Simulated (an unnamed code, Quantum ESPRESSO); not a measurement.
**TiOs in the Bh ordering: electron–phonon coupling with Quantum ESPRESSO**

What λ does ph.x give for TiOs in the Bh ordering, and how does it hang on the broadening? The first relaxation steps of the session are not shown, so no cell shown is the starting entry, unless a step says so.

Method: DFT LDA, scalar-relativistic, plane waves, PAW, in the first sound run; inputs show where later runs differ, in the unnamed code and Quantum ESPRESSO 7.5.

The structure was built from a prototype and need not be the compound's stable phase.

### 1. The cell after earlier relaxation steps

It takes space group P-6m2 (No. 187, hexagonal). The conventional cell has a = 2.856 Å, b = 2.856 Å, c = 4.083 Å, α = 90.00°, β = 90.00°, γ = 120.00°. Nearest to Os lie 6 Ti at 2.62 Å and 6 Os at 2.86 Å. Nearest to Ti lie 6 Os at 2.62 Å and 6 Ti at 2.86 Å. Farther neighbours are not listed.

Coordinates:

```cif
data_structure
_symmetry_space_group_name_H-M 'P 1'
_symmetry_Int_Tables_number 1
_cell_length_a 2.8556
_cell_length_b 2.8556
_cell_length_c 4.0831
_cell_angle_alpha 90.000
_cell_angle_beta 90.000
_cell_angle_gamma 120.000
_cell_volume 28.84
loop_
_atom_site_label
_atom_site_type_symbol
_atom_site_fract_x
_atom_site_fract_y
_atom_site_fract_z
_atom_site_occupancy
Os1 Os 0.33333 0.66667 0.25000 1
Ti2 Ti 0.66667 0.33333 0.75000 1
```

### 2. Relaxing tightly for phonons

Residual forces and stress shift phonon frequencies, so the cell is relaxed again, with tight thresholds and the mesh and smearing of this input. Earlier relaxation steps are not shown.

input.yaml

```yaml
crystal:
  lattice:
    - [2.8556429103, 0.0, 0.0]
    - [-1.4278214552, 2.4730593045, 0.0]
    - [0.0, 0.0, 4.0830887723]
  atoms:
    - { symbol: Os, position: [0.3333333333, 0.6666666667, 0.25] }
    - { symbol: Ti, position: [0.6666666667, 0.3333333333, 0.75] }
kpoints:
  mp_grid: { grid: [12, 12, 8] }
hamiltonian:
  xc: lda
scf:
  occupations: { method: methfessel_paxton, width: 0.2 }
output:
  forces: true
  stress: true
  eigenvalues: true
relax:
  adjacent_minimum: "off"
  f_tol: 0.001
  max_steps: 60
  cell: { stress_tol: 0.01 }
```

The run is started by

```bash
$ dft run input.yaml --threads 4 --pin off --max-ram 8192MiB --backend cpu --events-out ev --progress --plain --runs-dir out
```

Numbers of over 12 decimals in the logs are rounded to 6 here.

Output:

```text
[the first part of the log is left out]
  E_xc         = -363.631434
  E_vxc        = -408.008698  (∫ρ·V_xc dr)
  E_paw        = -9747.217506  (= ΣΔE_a)
  E_vpaw       = -388.345501  (= ΣTr[D̂ρ^β])
  E_aug_tail   = 0.000023  (compensation charges beyond the density's cutoff)
  E_ewald      = -3374.116287
  E_core_change = 0.688684  (= ΣΔE_core)
  E_smearing   = 0.000870  (= −TS)
  E_closure    = 0.000000  (closes the sum)
  Σ components = -13569.115995   (vs F -13569.115995, Δ=0.00e0)
--- Forces (eV/Å), atoms counted from 1 ---
  atom   1  Os    -0.00000000    -0.00000000     0.00000000
  atom   2  Ti     0.00000000     0.00000000     0.00000000
  max |Σ_I F_I| component: 7.40e-17 eV/Å
--- Stress (GPa, compression-positive) ---
        0.000363       0.000000      -0.000000
        0.000000       0.000363       0.000000
       -0.000000       0.000000       0.004262
  P = ⅓ Tr σ = 0.0017 GPa (0.017 kbar)
--- Band table (eV; the first three rows and the last of 95) ---
  k-point 0: bands = ["-65.4640", "-35.7579", "-24.8239", "-24.6845", "-24.6845", "-12.3100", "-12.0212", "-12.0212", "11.6031", "15.0297", "18.1876", "18.1876", "19.7910", "19.7910", "21.0175", "21.1753", "21.1753", "22.5462"]
  k-point 1: bands = ["-65.4640", "-35.7591", "-24.8188", "-24.6844", "-24.6844", "-12.3234", "-12.0216", "-12.0216", "11.7699", "15.1176", "18.1074", "18.1074", "19.7485", "19.7485", "20.8151", "21.3024", "21.3024", "22.0456"]
  k-point 2: bands = ["-65.4639", "-35.7620", "-24.8062", "-24.6841", "-24.6841", "-12.3559", "-12.0225", "-12.0225", "12.2166", "15.3607", "17.9632", "17.9632", "19.5430", "19.5430", "20.0336", "21.2498", "21.7582", "21.7582"]
  k-point 94: bands = ["-65.4272", "-35.6345", "-25.0398", "-25.0258", "-24.7395", "-12.4760", "-12.4468", "-12.2381", "16.6926", "16.8125", "17.0794", "17.1900", "17.6756", "19.9189", "21.1280", "21.4961", "22.4050", "23.5684"]
--- Relaxed structure (3 steps of the walk, 2 accepted, 1 SCFs on fresh bases) ---
  F+E_penalty+E_count = -13569.11599503 eV   max|allowed force component| = 2.591e-16 eV/Å   (the final SCF, on the basis selected at the relaxed cell)
  cell:  # Å, volume = 28.8302 Å³
    - [2.855336, 2.886451890416895e-11, 0.0]
    - [-1.427668, 2.472794, 0.0]
    - [0.0, 0.0, 4.083215]
  atoms:
    - { symbol: Os, position: [0.333333, 0.666667, 0.25] }
    - { symbol: Ti, position: [0.666667, 0.333333, 0.75] }
```

Wall time 4.4 s (4 threads of Arm Neoverse V2, shared host); peak memory 0.39 GiB; 16 s of CPU time.

Little changed from the start: no atom moved by 0.005 Å and no cell edge by 0.1 %.

This step gave:

```yaml
pressure: 0.001663 GPa
volume_per_atom: 14.42 Å³
metallic_on_mesh: yes
gap_on_the_k_mesh: 0 eV
```

The largest force is now zero by symmetry and the largest stress component 0.0043 GPa.

### 3. Second program, ground state

ph.x needs a tightly converged ground state on the same k mesh; the cell is that of the step before.

This step: DFT LDA, scalar-relativistic, plane waves, GBRV ultrasoft pseudopotentials (Quantum ESPRESSO 7.5).

pw.in

```
&control
   calculation = 'scf'
   prefix = 'x'
   outdir = './tmp'
   pseudo_dir = './pseudo'
   tprnfor = .true.
   tstress = .true.
/
&system
   ibrav = 4
   celldm(1) = 5.39580323
   celldm(3) = 1.43002969
   nat = 2
   ntyp = 2
   ecutwfc = 45.0
   ecutrho = 360.0
   occupations = 'smearing'
   smearing = 'gaussian'
   degauss = 0.01469973
   nbnd = 24
/
&electrons
   conv_thr = 1.0d-11
   mixing_beta = 0.5
/
ATOMIC_SPECIES
 Os    190.2300  Os.upf
 Ti     47.8670  Ti.upf
ATOMIC_POSITIONS crystal
 Os     0.333333333   0.666666667   0.250000000
 Ti     0.666666667   0.333333333   0.750000000
K_POINTS automatic
 8 8 6 0 0 0
```

The run is started by

```bash
$ OMP_NUM_THREADS=1 mpirun -n 4 pw.x -nk 4 -in pw.in > pw.x.log
```

Output:

```text
Program PWSCF v.7.5

     This program is part of the open-source Quantum ESPRESSO suite
     for quantum simulation of materials; please cite
         "P. Giannozzi et al., J. Phys.:Condens. Matter 21 395502 (2009);
         "P. Giannozzi et al., J. Phys.:Condens. Matter 29 465901 (2017);
         "P. Giannozzi et al., J. Chem. Phys. 152 154105 (2020);
     in publications or presentations arising from this work. More details at

     G-vector sticks info
     --------------------
     sticks:   dense  smooth     PW     G-vecs:    dense   smooth      PW
     Sum         733     361    121                22487     7929    1459

     Using Slab Decomposition

     bravais-lattice index     =            4
     lattice parameter (alat)  =       5.3958  a.u.
     unit-cell volume          =     194.5557 (a.u.)^3
     number of atoms/cell      =            2
     number of atomic types    =            2
     number of electrons       =        28.00
     number of Kohn-Sham states=           24
     kinetic-energy cutoff     =      45.0000  Ry
     charge density cutoff     =     360.0000  Ry
     scf convergence threshold =      1.0E-11
     mixing beta               =       0.5000
     number of iterations used =            8  plain     mixing
     Exchange-correlation=  SLA  PZ   NOGX NOGC
                           (   1   1   0   0   0   0   0)

     celldm(1)=   5.395803  celldm(2)=   0.000000  celldm(3)=   1.430030
     celldm(4)=   0.000000  celldm(5)=   0.000000  celldm(6)=   0.000000

     crystal axes: (cart. coord. in units of alat)
               a(1) = (   1.000000   0.000000   0.000000 )
               a(2) = (  -0.500000   0.866025   0.000000 )
               a(3) = (   0.000000   0.000000   1.430030 )

     reciprocal axes: (cart. coord. in units 2 pi/alat)
               b(1) = (  1.000000  0.577350 -0.000000 )
               b(2) = (  0.000000  1.154701  0.000000 )
               b(3) = (  0.000000 -0.000000  0.699286 )

     PseudoPot. # 1 for Os read from file:
     ./pseudo/Os.upf
     Pseudo is Ultrasoft + core correction, Zval = 16.0
     Using radial grid of  983 points,  8 beta functions with:
                l(1) =   0
                l(2) =   0
                l(3) =   1
                l(4) =   1
                l(5) =   2
                l(6) =   2
                l(7) =   3
                l(8) =   3
     Q(r) pseudized with  8 coefficients,  rinner =    1.150   1.150   1.150
                                                       1.150   1.150   1.150
                                                       1.150

     PseudoPot. # 2 for Ti read from file:
     ./pseudo/Ti.upf
     Pseudo is Ultrasoft + core correction, Zval = 12.0
     Using radial grid of  851 points,  6 beta functions with:
                l(1) =   0
                l(2) =   0
                l(3) =   1
                l(4) =   1
                l(5) =   2
                l(6) =   2
     Q(r) pseudized with  6 coefficients,  rinner =    1.000   1.000   1.000
                                                       1.000   1.000

     atomic species   valence    mass     pseudopotential
     Os               16.00   190.23000     Os( 1.00)
     Ti               12.00    47.86700     Ti( 1.00)

     12 Sym. Ops. (no inversion) found ( 6 have fractional translation)

   Cartesian axes

     site n.     atom                  positions (alat units)
         1        Os     tau(   1) = (  -0.0000000   0.5773503   0.3575074  )
         2        Ti     tau(   2) = (   0.5000000   0.2886751   1.0725223  )

     number of k points=    40  Gaussian smearing, width (Ry)=  0.0147
                       cart. coord. in units 2pi/alat
        k(    1) = (   0.0000000   0.0000000   0.0000000), wk =   0.0052083
        k(    2) = (   0.0000000   0.0000000   0.1165477), wk =   0.0104167
        k(    3) = (   0.0000000   0.0000000   0.2330954), wk =   0.0104167
        k(    4) = (   0.0000000   0.0000000  -0.3496431), wk =   0.0052083
        k(    5) = (   0.0000000   0.1443376   0.0000000), wk =   0.0312500
        k(    6) = (   0.0000000   0.1443376   0.1165477), wk =   0.0625000
        k(    7) = (   0.0000000   0.1443376   0.2330954), wk =   0.0625000
        k(    8) = (   0.0000000   0.1443376  -0.3496431), wk =   0.0312500
        k(    9) = (   0.0000000   0.2886751   0.0000000), wk =   0.0312500
        k(   10) = (   0.0000000   0.2886751   0.1165477), wk =   0.0625000
        k(   11) = (   0.0000000   0.2886751   0.2330954), wk =   0.0625000
        k(   12) = (   0.0000000   0.2886751  -0.3496431), wk =   0.0312500
        k(   13) = (   0.0000000   0.4330127   0.0000000), wk =   0.0312500
        k(   14) = (   0.0000000   0.4330127   0.1165477), wk =   0.0625000
        k(   15) = (   0.0000000   0.4330127   0.2330954), wk =   0.0625000
        k(   16) = (   0.0000000   0.4330127  -0.3496431), wk =   0.0312500
[...]
k(   33) = (   0.2500000   0.4330127   0.0000000), wk =   0.0312500
        k(   34) = (   0.2500000   0.4330127   0.1165477), wk =   0.0625000
        k(   35) = (   0.2500000   0.4330127   0.2330954), wk =   0.0625000
        k(   36) = (   0.2500000   0.4330127  -0.3496431), wk =   0.0312500
        k(   37) = (   0.2500000   0.5773503   0.0000000), wk =   0.0312500
        k(   38) = (   0.2500000   0.5773503   0.1165477), wk =   0.0625000
        k(   39) = (   0.2500000   0.5773503   0.2330954), wk =   0.0625000
        k(   40) = (   0.2500000   0.5773503  -0.3496431), wk =   0.0312500

     Dense  grid:    22487 G-vectors     FFT dimensions: (  36,  36,  48)

     Smooth grid:     7929 G-vectors     FFT dimensions: (  24,  24,  36)

     Check: negative core charge=   -0.000008

     Initial potential from superposition of free atoms

     starting charge      26.4999, renormalised to      28.0000

     negative rho (up, down):  1.689E-01 0.000E+00
     Starting wfcs are   23 randomized atomic wfcs +    1 random wfcs

     Self-consistent Calculation

     iteration #  1     ecut=    45.00 Ry     beta= 0.50
     Davidson diagonalization with overlap
     ethr =  1.00E-02,  avg # of iterations =  4.8

     negative rho (up, down):  1.789E-01 0.000E+00

     total energy              =    -315.68118770 Ry
     estimated scf accuracy    <       4.23735506 Ry

     iteration #  2     ecut=    45.00 Ry     beta= 0.50
     Davidson diagonalization with overlap
     ethr =  1.00E-02,  avg # of iterations =  2.3

     negative rho (up, down):  1.642E-01 0.000E+00

     total energy              =    -317.48659136 Ry
[...]
negative rho (up, down):  1.591E-01 0.000E+00

     total energy              =    -318.04879867 Ry
     estimated scf accuracy    <       0.00000125 Ry

     iteration # 14     ecut=    45.00 Ry     beta= 0.50
     Davidson diagonalization with overlap
     ethr =  4.46E-09,  avg # of iterations =  2.0

     negative rho (up, down):  1.591E-01 0.000E+00

     total energy              =    -318.04879887 Ry
     estimated scf accuracy    <       0.00000002 Ry

     iteration # 15     ecut=    45.00 Ry     beta= 0.50
     Davidson diagonalization with overlap
     ethr =  8.54E-11,  avg # of iterations =  3.0

     negative rho (up, down):  1.591E-01 0.000E+00

     total energy              =    -318.04879887 Ry
     estimated scf accuracy    <       0.00000001 Ry

     iteration # 16     ecut=    45.00 Ry     beta= 0.50
     Davidson diagonalization with overlap
     ethr =  5.27E-11,  avg # of iterations =  2.0

     negative rho (up, down):  1.591E-01 0.000E+00

     total energy              =    -318.04879887 Ry
     estimated scf accuracy    <          7.3E-10 Ry

     iteration # 17     ecut=    45.00 Ry     beta= 0.50
     Davidson diagonalization with overlap
     ethr =  2.61E-12,  avg # of iterations =  1.9

     negative rho (up, down):  1.591E-01 0.000E+00

     total energy              =    -318.04879887 Ry
     estimated scf accuracy    <          8.7E-11 Ry

     iteration # 18     ecut=    45.00 Ry     beta= 0.50
     Davidson diagonalization with overlap
     ethr =  3.11E-13,  avg # of iterations =  2.1

     negative rho (up, down):  1.591E-01 0.000E+00

     End of self-consistent calculation

          k = 0.0000 0.0000 0.0000 (   977 PWs)   bands (ev):

   -65.3466 -35.5338 -24.6553 -24.5050 -24.5050 -12.0866 -11.7960 -11.7960
    11.8083  15.2447  18.4164  18.4164  20.0113  20.0113  21.2370  21.3951
    21.3951  22.7514  23.8202  23.8202  31.6457  34.5099  39.1289  39.4837

          k = 0.0000 0.0000 0.1165 (   983 PWs)   bands (ev):

   -65.3466 -35.5359 -24.6465 -24.5048 -24.5048 -12.1095 -11.7967 -11.7967
    12.0995  15.3975  18.2872  18.2872  19.9192  19.9192  20.8498  21.6373
    21.6373  21.9627  23.9482  23.9482  32.9900  34.0913  37.6302  40.2834

          k = 0.0000 0.0000 0.2331 (   988 PWs)   bands (ev):

   -65.3465 -35.5400 -24.6288 -24.5043 -24.5043 -12.1550 -11.7981 -11.7981
    12.7908  15.7873  18.1193  18.1193  19.4685  19.5857  19.5857  21.1331
    22.4115  22.4115  23.9563  23.9563  33.7643  35.3593  36.4594  39.7158

          k = 0.0000 0.0000-0.3496 (  1000 PWs)   bands (ev):

   -65.3465 -35.5420 -24.6200 -24.5041 -24.5041 -12.1776 -11.7988 -11.7988
    13.2217  16.0943  18.0671  18.0671  18.5331  19.3992  19.3992  20.8605
    23.0904  23.0904  23.6455  23.6455  33.9800  34.6952  38.6978  40.6885

          k = 0.0000 0.1443 0.0000 (   988 PWs)   bands (ev):

   -65.3419 -35.5182 -24.6428 -24.5773 -24.5228 -12.0813 -11.8953 -11.8174
    12.3644  15.5734  17.9394  18.8723  19.3020  19.7166  20.9505  21.6288
    21.7212  21.8184  24.0543  25.9798  31.5926  35.3129  38.1183  38.9514

          k = 0.0000 0.1443 0.1165 (   984 PWs)   bands (ev):

   -65.3418 -35.5199 -24.6358 -24.5774 -24.5225 -12.1005 -11.8941 -11.8184
[...]
k = 0.0000 0.1443 0.2331 (   994 PWs)   bands (ev):

[...]
k = 0.0000 0.1443-0.3496 (  1004 PWs)   bands (ev):

[...]
k = 0.0000 0.2887 0.0000 (   994 PWs)   bands (ev):

[...]
k = 0.0000 0.2887 0.1165 (   991 PWs)   bands (ev):

[...]
k = 0.0000 0.2887 0.2331 (   993 PWs)   bands (ev):

[...]
k = 0.0000 0.2887-0.3496 (  1000 PWs)   bands (ev):

[...]
k = 0.0000 0.4330 0.0000 (   998 PWs)   bands (ev):

[...]
k = 0.0000 0.4330 0.1165 (   997 PWs)   bands (ev):

[...]
k = 0.0000 0.4330 0.2331 (   995 PWs)   bands (ev):

[...]
k = 0.0000 0.4330-0.3496 (   990 PWs)   bands (ev):

[...]
k = 0.0000-0.5774 0.0000 (  1000 PWs)   bands (ev):

[...]
k = 0.0000-0.5774 0.1165 (  1004 PWs)   bands (ev):

[...]
k = 0.0000-0.5774 0.2331 (   998 PWs)   bands (ev):

[...]
k = 0.0000-0.5774-0.3496 (   984 PWs)   bands (ev):

[...]
k = 0.1250 0.2165 0.0000 (   990 PWs)   bands (ev):

[...]
k = 0.1250 0.2165 0.1165 (   985 PWs)   bands (ev):

[...]
k = 0.1250 0.2165 0.2331 (   989 PWs)   bands (ev):

[...]
k = 0.1250 0.2165-0.3496 (   994 PWs)   bands (ev):

[...]
k = 0.1250 0.3608 0.0000 (   996 PWs)   bands (ev):

[...]
k = 0.1250 0.3608-0.3496 (   990 PWs)   bands (ev):

[...]
k = 0.1250 0.5052 0.1165 (   994 PWs)   bands (ev):

[...]
k = 0.1250 0.5052 0.2331 (   995 PWs)   bands (ev):

[...]
k = 0.1250 0.5052-0.3496 (   992 PWs)   bands (ev):

[...]
k = 0.2500 0.4330 0.0000 (   990 PWs)   bands (ev):

[...]
k = 0.2500 0.4330 0.1165 (   986 PWs)   bands (ev):

[...]
k = 0.2500 0.4330 0.2331 (   981 PWs)   bands (ev):

[...]
k = 0.2500 0.4330-0.3496 (   982 PWs)   bands (ev):

[...]
k = 0.2500 0.5774 0.0000 (   978 PWs)   bands (ev):

[...]
k = 0.2500 0.5774 0.1165 (   991 PWs)   bands (ev):

[...]
16.0980  16.4933  17.0362  17.3952  18.3517  20.5650  21.4401  23.4856
    23.7002  24.1247  25.9263  27.0445  29.1749  32.0409  33.1587  35.5522

          k = 0.2500 0.5774 0.2331 (   990 PWs)   bands (ev):

   -65.3108 -35.4133 -24.9092 -24.7779 -24.5694 -12.3160 -12.1469 -12.0243
    16.2042  16.7517  17.2815  17.4981  18.3949  20.2101  21.3188  22.4008
    23.0947  23.9687  26.8546  27.4831  30.1479  30.7646  32.3032  34.5866

          k = 0.2500 0.5774-0.3496 (   988 PWs)   bands (ev):

   -65.3107 -35.4127 -24.9115 -24.7786 -24.5723 -12.3122 -12.1452 -12.0174
    16.4047  16.5583  17.5857  17.6579  18.3982  20.0106  21.3506  21.7331
    22.8519  23.8967  27.5580  27.6713  29.3755  31.3828  32.0689  33.9905

     the Fermi energy is    20.5918 ev

!    total energy              =    -318.04879887 Ry
     estimated scf accuracy    <          4.0E-12 Ry
     smearing contrib. (-TS)   =      -0.00265383 Ry
     internal energy E=F+TS    =    -318.04614504 Ry

     The total energy is F=E-TS. E is the sum of the following terms:
     one-electron contribution =     -61.36675938 Ry
     hartree contribution      =      46.61119055 Ry
     xc contribution           =     -55.29760355 Ry
     ewald contribution        =    -247.99297266 Ry

     convergence has been achieved in  18 iterations

     negative rho (up, down):  1.591E-01 0.000E+00

     Forces acting on atoms (cartesian axes, Ry/au):

     atom    1 type  1   force =     0.00000000    0.00000000    0.00000000
     atom    2 type  2   force =    -0.00000000   -0.00000000    0.00000000

     Total force =     0.000000     Total SCF correction =     0.000000

     Computing stress (Cartesian axis) and pressure

     negative rho (up, down):  1.591E-01 0.000E+00
          total   stress  (Ry/bohr**3)                   (kbar)     P=       -1.32
  -0.00003629  -0.00000000   0.00000000           -5.34       -0.00        0.00
  -0.00000000  -0.00003629   0.00000000           -0.00       -5.34        0.00
   0.00000000   0.00000000   0.00004574            0.00        0.00        6.73

     Writing all to output data dir ./tmp/x.save/ :
     XML data file, charge density, pseudopotentials, collected wavefunctions

   JOB DONE.
```

Numbers from this step:

```
pressure : -0.1317 GPa
```

With these potentials, mesh and smearing the cell is at -0.13 GPa.

(Continued in part 2 of 4.)

[Logs are printed without paths, hosts, clocks, repeated set-up lines and the standing remarks that a program may print on its own settings, such as how far it seeks lower states.]

[Hosts, paths, dates, database ids (printed as entryN), source tags and the programs' standing remarks are cut or masked in the printed files.]
